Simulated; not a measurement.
# W2CO2 MXene monolayer in a perpendicular field, part 2 of 3

Wanted: the out-of-plane response of the W2CO2 MXene monolayer. A positive field points along +c.

Plane-wave DFT, PBE-D3(BJ), built-in PAW (set soft_1); PAW set soft_1 (the session's first sound run).

So far. Step 2 (Relaxation): The lattice constant a goes from 3.125 to 3.096 Å.

### 3. Atoms held, field 0

A sawtooth potential applies the field, turning back in the middle of the vacuum. With the dipole correction the typed value is the field outside the slab. The induced dipole is small, so the SCF threshold is tight.

The cell differs from the one that the last finished run ended in (c 40.384 → 22.489 Å).

input.yaml

```yaml
crystal:
  lattice:
    - [3.0964058719, 0.0, 0.0]
    - [-1.548202936, 2.6815661455, 0.0]
    - [0.0, 0.0, 22.48903329]
  atoms:
    - { symbol: O, position: [0.3333333333, 0.6666666667, 0.4001950588] }
    - { symbol: W, position: [0.6666666667, 0.3333333333, 0.4508520144] }
    - { symbol: C, position: [0.0, 0.0, 0.5] }
    - { symbol: W, position: [0.3333333333, 0.6666666667, 0.5491479856] }
    - { symbol: O, position: [0.6666666667, 0.3333333333, 0.5998049412] }
kpoints:
  mp_grid: { grid: [18, 18, 1] }
  band_path:
    path: [[0, 0, 0], [0.5, 0, 0], [0.33333333, 0.33333333, 0], [0, 0, 0]]
    npoints: 16
hamiltonian:
  xc: pbe
  dispersion: d3bj
  pseudopotentials: { kind: paw, paw: { folder: soft_1 } }
scf:
  occupations: { method: fermi_dirac, width: 0.05 }
  convergence: { dr2_threshold: 1.0e-10 }
efield:
  axis: 3
  dipole_correction: true
  ramp_position: 0.97
  ramp_width: 0.06
  amplitude: 0
output:
  dos: { projected: true, e_range: [-6, 5] }
  bader: true
  write_potential: true
  write_density: true
  volumetric_format: npy
  elf: true
```

Run with:

```
$ dft run input.yaml --threads 4 --pin off --max-ram 6144MiB --backend cpu --events-out ev --progress --plain --runs-dir out
```

Numbers of over 12 decimals in the logs are rounded to 6 here.

What it wrote:

```text
[...]
Crystal: 5 atoms, lattice volume = 186.731 Å³
Basis set: ecut = 420 eV, 3615 PW (Γ)
Bands: 27, of which v1, the nominal top of the filled ones, is band 22 counted from 1 (21 counted from 0)
Symmetry: 6 space group operations
k-points: 37 of 324 (time reversal used)
[...]
SCF iter   1: F=—  HF=-22163.683387 eV  |F-HF|=—  |Δ(HF+E_count)|=         —  Δρ=9.65e-2  dr2=2.12e1  ethr=3.10e-3  p=-0.000 e·Å  D=-6.05e-15 V/Å  ΔV_dip=0.00 eV  dr2_dipole=6.28e-8  V_vac-E_F(+/−)=6.44/6.44 eV  ⟨swp⟩=10.3  Hψ=6057  notcnv=0
efield: sawtooth ramp at fractional position 0.9700 (set: `efield.ramp_position`, or a place that a band, a saddle search or an elastic batch's reference lends), width 0.0600; the density the first Hamiltonian is built on has a dipole p = -0.000 e·Å; the dipole correction subtracts the counter field D = -6.05e-15 V/Å, which shifts the + side's vacuum level by +0.00 eV against the − side's; the planar-averaged density in the ramp window peaks in size at 1.1e-6 e/Å³
[...]
SCF iter   2: F=—  HF=-22162.189253 eV  |F-HF|=—  |Δ(HF+E_count)|=    1.49e0  Δρ=1.09e-1  dr2=2.05e1  ethr=3.10e-3  p=0.000 e·Å  D=7.75e-5 V/Å  ΔV_dip=-0.00 eV  dr2_dipole=8.76e-6  V_vac-E_F(+/−)=5.14/5.15 eV  ⟨swp⟩=5.0  Hψ=3420  notcnv=0
[...]
SCF iter  11: F=-22158.162249 eV  HF=-22158.162249 eV  |F-HF|=1.09e-11  |Δ(HF+E_count)|=  3.20e-10  Δρ=6.33e-8  dr2=5.44e-12  ethr=1.00e-12  p=0.000 e·Å  D=8.64e-9 V/Å  ΔV_dip=-0.00 eV  dr2_dipole=4.21e-15  V_vac-E_F(+/−)=5.86/5.86 eV  ⟨swp⟩=2.5  Hψ=2002  notcnv=0
SCF 1 converged in 11 iterations: F = -22158.162249 eV  dr2 = 5.44e-12
[...]
NSCF: frozen V_eff on 49 k-points
efield: sawtooth ramp at fractional position 0.9700 (kept from the solve that this one continues, or follows in the run), width 0.0600; the density the first Hamiltonian is built on has a dipole p = 0.000 e·Å; the dipole correction subtracts the counter field D = 8.64e-9 V/Å, which shifts the + side's vacuum level by -0.00 eV against the − side's; the planar-averaged density in the ramp window peaks in size at 1.6e-6 e/Å³
WARN: The output density's exchange-correlation potential varies sharply where the density is thin. Do not read a vacuum level from v_tot or v_xc, or from such a field of the output density. On a cell that repeats whose density bears no net charge and no dipole along the vacuum's axis use v_es (v_loc + v_h of the components); under efield.dipole_correction with no amplitude use v_es + v_field, which holds any externa [...]
SCF converged after 11 iterations
Free energy (F): -22158.162249 eV
[...]
Internal energy: -22158.149462 eV  (E = F + TS)
E sigma→0 (E₀):  -22158.155856 eV
Entropy (-TS):   -0.012787 eV (-2.557 meV/atom)
Fermi energy:    0.788037 eV
Dipole field:    D = -0.000000 V/Å  (p = -0.000000 e·Å, saw-weighted, corrected)
Work function:   Φ+ = 5.8582 eV   Φ− = 5.8582 eV
Levels:          The Fermi level and band energies are counted from a zero that moves with the ramp; work functions are not
[...]
--- Band table (eV; the first three rows and the last of 37) ---
  k-point 0: bands = [... 18 lower, -2.0673, -2.0673, -1.8005, -1.8005, -0.0334, 1.4722, 1.4722, 2.2406, ... 1 higher]
  k-point 1: bands = [... 18 lower, -2.4772, -2.1101, -1.5001, -1.3863, 0.0015, 1.5198, 1.5216, 2.3082, ... 1 higher]
  k-point 2: bands = [... 18 lower, -2.9361, -2.0348, -1.4077, -0.9102, 0.1799, 1.6293, 1.6853, 2.5072, ... 1 higher]
  k-point 36: bands = [... 18 lower, -3.8175, -3.8175, 0.0881, 0.1895, 0.1895, 2.6459, 2.6459, 3.3365, ... 1 higher]
--- Bader charges: 5 sites ---
  site symbol  charge [e]  shift [e]
     0      O     -1.1113     0.0005
     1      W      1.9839     0.0029
     2      C     -1.7453     0.0048
     3      W      1.9839     0.0029
     4      O     -1.1113     0.0005
  estimated error of the sums over rays = 5.2e-4 e
```

Run time: 22 s. Hardware: 4 threads of Arm Neoverse V2, shared host; peak memory 0.56 GiB; 88 s of CPU time.

This step gave:

- energy at zero smearing: -22158.1559 eV
- work function, upper face: 5.858 eV
- dipole along the normal: -8.43e-8 e·Å

Running mean over a fixed 2.7 Å (it still follows the layers) of the planar mean; the ramp of the sawtooth is left out. Electron's electrostatic potential energy less the Fermi level against z:

```csv
z (Å),electron's electrostatic potential energy less the Fermi level (eV)
3.0,5.86
3.5,5.86
4.0,5.86
4.5,5.86
5.0,5.86
5.5,5.86
6.0,5.85
6.5,5.82
7.0,5.63
7.5,4.38
8.0,1.79
8.5,-1.81
9.0,-6.07
9.5,-9.94
10.0,-12.7
10.5,-14.1
11.0,-15.0
11.5,-15.0
12.0,-14.1
12.5,-12.6
13.0,-9.86
13.5,-5.98
14.0,-1.72
14.5,1.85
15.0,4.42
15.5,5.63
16.0,5.82
16.5,5.85
17.0,5.86
17.5,5.86
18.0,5.86
18.5,5.86
19.0,5.86
19.5,5.86
```

The density of states has structure finer than the step of the table below, so its rows give means over 0.2 eV, whole bins alone (the curve runs from -6 to 1.64 eV). Peaks (eV: height): -5.78: 6.01, -5.61: 8.51, -5.34: 9.15, -5.06: 6.40, -4.98: 10.6, -4.92: 8.59, -3.46: 6.18.

Density of states against energy, zero at the Fermi level; means over each step:

```
energy (eV)  density of states (states/eV a cell)
       -5.8                                  3.70
       -5.6                                  3.59
       -5.4                                  4.05
       -5.2                                  4.80
       -5.0                                  6.52
       -4.8                                  4.01
       -4.6                                  3.13
       -4.4                                  3.61
       -4.2                                  3.03
       -4.0                                  2.19
       -3.8                                  1.68
       -3.6                                  2.08
       -3.4                                  3.11
       -3.2                                 0.734
       -3.0                                 0.679
       -2.8                                  1.18
       -2.6                                  1.35
       -2.4                                  1.58
       -2.2                                  2.62
       -2.0                                  1.43
       -1.8                                  1.20
       -1.6                                  1.06
       -1.4                                 0.984
       -1.2                                  1.12
       -1.0                                  1.09
       -0.8                                  1.54
       -0.6                                  1.71
       -0.4                                  1.42
       -0.2                                  1.44
        0.0                                  1.50
        0.2                                  1.48
        0.4                                  1.84
        0.6                                  2.59
        0.8                                  3.99
        1.0                                  2.82
        1.2                                  1.84
        1.4                                  1.68
```

Projected DOS per atom over height of the atomic layer and energy from the Fermi level. Layers: O W C W O from below.

Values in states/eV, 22 rows by 5 columns, each cell a mean:
```
0.08 0.79 0.23 0.79 0.08
0.08 0.99 0.11 0.99 0.08
0.13 1.56 0.18 1.56 0.13
0.08 0.79 0.13 0.79 0.08
0.09 0.59 0.11 0.59 0.09
0.12 0.53 0.11 0.53 0.12
0.19 0.57 0.15 0.57 0.19
0.16 0.35 0.09 0.35 0.16
0.16 0.31 0.08 0.31 0.16
0.18 0.31 0.09 0.31 0.18
0.30 0.53 0.11 0.53 0.30
0.38 0.48 0.09 0.48 0.38
0.41 0.22 0.12 0.22 0.41
0.26 0.05 0.14 0.05 0.26
0.88 0.15 0.47 0.15 0.88
0.57 0.15 0.28 0.15 0.57
0.80 0.24 0.40 0.24 0.80
1.12 0.46 0.43 0.46 1.12
1.41 0.49 0.34 0.49 1.41
1.88 0.63 0.18 0.63 1.88
1.25 0.59 0.15 0.59 1.25
0.80 0.56 0.41 0.56 0.80
```
Columns: height of the atomic layer (Å) from 9 to 13.5; rows upwards: energy from the Fermi level (eV) from -5.96 to 1.6.

The electronic bands at the labelled points (eV, zero at the Fermi level):

| point | band 19 | band 20 | band 21 | band 22 | band 23 | band 24 | band 25 | band 26 |
| --- | --- | --- | --- | --- | --- | --- | --- | --- |
| Γ | -2.86 | -2.86 | -2.59 | -2.59 | -0.82 | 0.68 | 0.68 | 1.45 |
| halfway | -4.26 | -3.37 | -2.48 | -0.75 | 0.26 | 1.03 | 1.72 | 2.03 |
| M | -3.80 | -3.37 | -2.78 | 0.58 | 0.63 | 1.70 | 1.72 | 1.77 |
| halfway | -4.72 | -3.72 | -1.89 | 0.13 | 0.23 | 1.78 | 1.83 | 2.14 |
| K | -4.61 | -4.61 | -0.70 | -0.60 | -0.60 | 1.86 | 1.86 | 2.55 |
| halfway | -4.25 | -3.57 | -1.89 | -1.22 | 0.83 | 1.28 | 1.73 | 2.02 |
| Γ | -2.86 | -2.86 | -2.59 | -2.59 | -0.82 | 0.68 | 0.68 | 1.45 |

Electrostatic potential energy in the ca plane at fractional y = 0.333, with atoms of W and O within 0.2 Å of it. With pseudopotentials it is smooth inside the atoms' cores, unlike the true potential.

Ten even steps from '0' (-43 eV) to '9' (7 eV), each cell a mean:
```
99999999999999999999874113678777778999999999
99999999999999999999851000478886114999999999
99999999999999999999840000378885002899999999
99999999999999999999851000478887215999999999
99999999999999999999875224777777779999999999
99999999999999999999988777776546789999999999
99999999999999999999988888776435789999999999
99999999999999999999987667776556889999999999
```
Columns run along c (16.0 Å, from fractional 0.07 to 0.78 of the cell; values clipped at the 3rd and 97th percentile), rows up along a (3.1 Å). Atoms in or near the plane, at fractional coordinates: W at (0.45, 0.67), O at (0.60, 0.67).

Valence density in the ca plane at fractional y = 0.333, with atoms of W and O within 0.2 Å of it. It is the smooth field of the valence electrons, not physical close to the nuclei.

Values in e/Å³, 5 rows by 16 columns, each cell a mean:
```
0.0 0.0 0.0 0.0 0.0 0.0 0.3 2.7 1.1 0.3 1.1 1.1 0.0 0.0 0.0 0.0
0.0 0.0 0.0 0.0 0.0 0.0 0.5 5.1 2.2 0.2 2.8 3.6 0.1 0.0 0.0 0.0
0.0 0.0 0.0 0.0 0.0 0.0 0.3 2.8 1.1 0.3 1.1 1.2 0.0 0.0 0.0 0.0
0.0 0.0 0.0 0.0 0.0 0.1 0.4 0.4 0.6 0.7 0.5 0.1 0.0 0.0 0.0 0.0
0.0 0.0 0.0 0.0 0.0 0.1 0.4 0.4 0.6 0.7 0.5 0.1 0.0 0.0 0.0 0.0
```
Columns run along c (16.0 Å, from fractional 0.12 to 0.83 of the cell), rows up along a (3.1 Å). Atoms in or near the plane, at fractional coordinates: W at (0.45, 0.67), O at (0.60, 0.67).

ELF in the ca plane at fractional y = 0.333, with atoms of W and O within 0.2 Å of it. It is the smooth field of the valence electrons, not physical close to the nuclei.

Ten even steps from '0' (0.00) to '9' (0.83), each cell a mean:
```
00000000000000000002223664343214898631000000
00000000000000000000137767332138889962000000
00000000000000000000148428422148659973100000
00000000000000000000126777333137999962000000
00000000000000000012322553353223788631000000
00000000000000000135653224663332222100000000
00000000000000000136764236763342100000000000
00000000000000000125652224663221233100000000
```
Columns run along c (16.0 Å, from fractional 0.07 to 0.78 of the cell), rows up along a (3.1 Å). Atoms in or near the plane, at fractional coordinates: W at (0.45, 0.67), O at (0.60, 0.67).

The work function of the upper face is 5.86 eV.

### 4. Single point, field 0.03 V/Å

input.yaml, as its differences from that of step 3:

```diff
@@ -28,6 +28,4 @@
   ramp_width: 0.06
-  amplitude: 0
+  amplitude: 0.03
 output:
-  dos: { projected: true, e_range: [-6, 5] }
-  bader: true
   write_potential: true
@@ -35,2 +33 @@
   volumetric_format: npy
-  elf: true
```

What it wrote:

```text
[...]
Crystal: 5 atoms, lattice volume = 186.731 Å³
Basis set: ecut = 420 eV, 3615 PW (Γ)
Bands: 27, of which v1, the nominal top of the filled ones, is band 22 counted from 1 (21 counted from 0)
Symmetry: 6 space group operations
k-points: 37 of 324 (time reversal used)
[...]
k-point 0: bands = [... 18 lower, -2.0673, -2.0673, -1.8005, -1.8005, -0.0334, 1.4722, 1.4722, 2.2406, ... 1 higher]
  k-point 1: bands = [... 18 lower, -2.4772, -2.1101, -1.5001, -1.3863, 0.0015, 1.5198, 1.5216, 2.3082, ... 1 higher]
  k-point 2: bands = [... 18 lower, -2.9361, -2.0348, -1.4077, -0.9102, 0.1799, 1.6293, 1.6852, 2.5072, ... 1 higher]
  k-point 36: bands = [... 18 lower, -3.8179, -3.8171, 0.0881, 0.1895, 0.1895, 2.6454, 2.6464, 3.3365, ... 1 higher]
[key lines of the parts left out:]
SCF converged after 11 iterations
Free energy (F): -22158.162362 eV
Fermi energy:    0.788015 eV
Dipole field:    D = 0.007278 V/Å  (p = 0.007511 e·Å, saw-weighted, corrected)
```

Wall time 9 s (4 threads); peak memory 0.51 GiB; 35 s of CPU time.

The dipole is 0.00751 e·Å.

### 5. Atoms held, field -0.03 V/Å

input.yaml, as its differences from that of step 4:

```diff
@@ -28,3 +28,3 @@
   ramp_width: 0.06
-  amplitude: 0.03
+  amplitude: -0.03
 output:
```

What it wrote:

```text
[...]
Crystal: 5 atoms, lattice volume = 186.731 Å³
Basis set: ecut = 420 eV, 3615 PW (Γ)
Bands: 27, of which v1, the nominal top of the filled ones, is band 22 counted from 1 (21 counted from 0)
Symmetry: 6 space group operations
k-points: 37 of 324 (time reversal used)
[...]
k-point 0: bands = [... 18 lower, -2.0673, -2.0673, -1.8005, -1.8005, -0.0334, 1.4722, 1.4722, 2.2406, ... 1 higher]
  k-point 1: bands = [... 18 lower, -2.4772, -2.1101, -1.5001, -1.3863, 0.0015, 1.5198, 1.5216, 2.3082, ... 1 higher]
  k-point 2: bands = [... 18 lower, -2.9361, -2.0348, -1.4077, -0.9102, 0.1799, 1.6293, 1.6852, 2.5072, ... 1 higher]
  k-point 36: bands = [... 18 lower, -3.8179, -3.8171, 0.0881, 0.1895, 0.1895, 2.6454, 2.6464, 3.3365, ... 1 higher]
[key lines of the parts left out:]
SCF converged after 11 iterations
Free energy (F): -22158.162362 eV
Fermi energy:    0.788015 eV
Dipole field:    D = -0.007278 V/Å  (p = -0.007511 e·Å, saw-weighted, corrected)
```

It took 9.3 s on 4 threads; peak memory 0.52 GiB.

The dipole is -0.00751 e·Å.

### 6. Atoms held, field 0.15 V/Å

input.yaml, as its differences from that of step 5:

```diff
@@ -26,5 +26,5 @@
   dipole_correction: true
-  ramp_position: 0.97
-  ramp_width: 0.06
-  amplitude: -0.03
+  ramp_position: 0.9271
+  ramp_width: 0.1458
+  amplitude: 0.15
 output:
```

What it wrote:

```text
[...]
Crystal: 5 atoms, lattice volume = 186.731 Å³
Basis set: ecut = 420 eV, 3615 PW (Γ)
Bands: 27, of which v1, the nominal top of the filled ones, is band 22 counted from 1 (21 counted from 0)
Symmetry: 6 space group operations
k-points: 37 of 324 (time reversal used)
[...]
k-point 0: bands = [... 18 lower, -2.0678, -2.0678, -1.8009, -1.8009, -0.0339, 1.4717, 1.4717, 2.2400, ... 1 higher]
  k-point 1: bands = [... 18 lower, -2.4777, -2.1105, -1.5006, -1.3868, 0.0010, 1.5193, 1.5211, 2.3076, ... 1 higher]
  k-point 2: bands = [... 18 lower, -2.9366, -2.0352, -1.4081, -0.9107, 0.1794, 1.6288, 1.6848, 2.5066, ... 1 higher]
  k-point 36: bands = [... 18 lower, -3.8192, -3.8150, 0.0876, 0.1890, 0.1890, 2.6430, 2.6479, 3.3360, ... 1 higher]
[key lines of the parts left out:]
SCF converged after 11 iterations
Free energy (F): -22158.165066 eV
Fermi energy:    0.787498 eV
Dipole field:    D = 0.036392 V/Å  (p = 0.037555 e·Å, saw-weighted, corrected)
```

It took 9.1 s on 4 threads; peak memory 0.52 GiB; 35 s of CPU time.

The dipole is 0.0376 e·Å.

### 7. Atoms held, field 0.25 V/Å

input.yaml, as its differences from that of step 6:

```diff
@@ -28,3 +28,3 @@
   ramp_width: 0.1458
-  amplitude: 0.15
+  amplitude: 0.25
 output:
```

What it wrote:

```text
[...]
Crystal: 5 atoms, lattice volume = 186.731 Å³
Basis set: ecut = 420 eV, 3615 PW (Γ)
Bands: 27, of which v1, the nominal top of the filled ones, is band 22 counted from 1 (21 counted from 0)
Symmetry: 6 space group operations
k-points: 37 of 324 (time reversal used)
[...]
k-point 0: bands = [... 18 lower, -2.0688, -2.0688, -1.8018, -1.8018, -0.0348, 1.4708, 1.4708, 2.2391, ... 1 higher]
  k-point 1: bands = [... 18 lower, -2.4785, -2.1113, -1.5015, -1.3877, 0.0001, 1.5183, 1.5202, 2.3067, ... 1 higher]
  k-point 2: bands = [... 18 lower, -2.9374, -2.0361, -1.4089, -0.9117, 0.1785, 1.6279, 1.6838, 2.5054, ... 1 higher]
  k-point 36: bands = [... 18 lower, -3.8198, -3.8128, 0.0866, 0.1880, 0.1881, 2.6405, 2.6486, 3.3351, ... 1 higher]
[key lines of the parts left out:]
SCF converged after 11 iterations
Free energy (F): -22158.170073 eV
Fermi energy:    0.786535 eV
Dipole field:    D = 0.060658 V/Å  (p = 0.062596 e·Å, saw-weighted, corrected)
```

It took 9 s on 4 threads; peak memory 0.52 GiB.

The dipole is 0.0626 e·Å.

### 8. Atoms held, field -0.25 V/Å

input.yaml, as its differences from that of step 7:

```diff
@@ -28,4 +28,6 @@
   ramp_width: 0.1458
-  amplitude: 0.25
+  amplitude: -0.25
 output:
+  dos: { projected: true, e_range: [-6, 5] }
+  bader: true
   write_potential: true
@@ -33 +35,2 @@
   volumetric_format: npy
+  elf: true
```

What it wrote:

```text
[...]
Crystal: 5 atoms, lattice volume = 186.731 Å³
Basis set: ecut = 420 eV, 3615 PW (Γ)
Bands: 27, of which v1, the nominal top of the filled ones, is band 22 counted from 1 (21 counted from 0)
Symmetry: 6 space group operations
k-points: 37 of 324 (time reversal used)
[...]
k-point 36: bands = [... 18 lower, -3.8198, -3.8128, 0.0866, 0.1880, 0.1881, 2.6405, 2.6486, 3.3351, ... 1 higher]
--- Bader charges: 5 sites ---
  site symbol  charge [e]  shift [e]
     0      O     -1.1033     0.0005
     1      W      1.9883     0.0029
     2      C     -1.7453     0.0048
     3      W      1.9795     0.0029
     4      O     -1.1192     0.0005
  estimated error of the sums over rays = 5.5e-4 e
[key lines of the parts left out:]
SCF converged after 11 iterations
Free energy (F): -22158.170073 eV
Fermi energy:    0.786535 eV
Dipole field:    D = -0.060658 V/Å  (p = -0.062596 e·Å, saw-weighted, corrected)
```

Wall time 22 s (4 threads); peak memory 0.52 GiB.

The dipole is -0.0626 e·Å.

(Part 2 of 3 ends here.)

[Logs are printed without paths, hosts, clocks, repeated set-up lines and the standing remarks that a program may print on its own settings, such as how far it seeks lower states.]

[Hosts, paths, dates, database ids (printed as entryN), source tags and the programs' standing remarks are cut or masked in the printed files.]

[Maps of the electrostatic potential energy from the program leave out the sawtooth potential of an applied field or a dipole correction, so their vacuum need not be flat; planar profiles and work functions include it.]

[The density of states shown here was stored with 400 of the rows of the run's finer table, so its peaks can read low, often by over a quarter, or be missed, and its means over a window can be off by a tenth or more.]
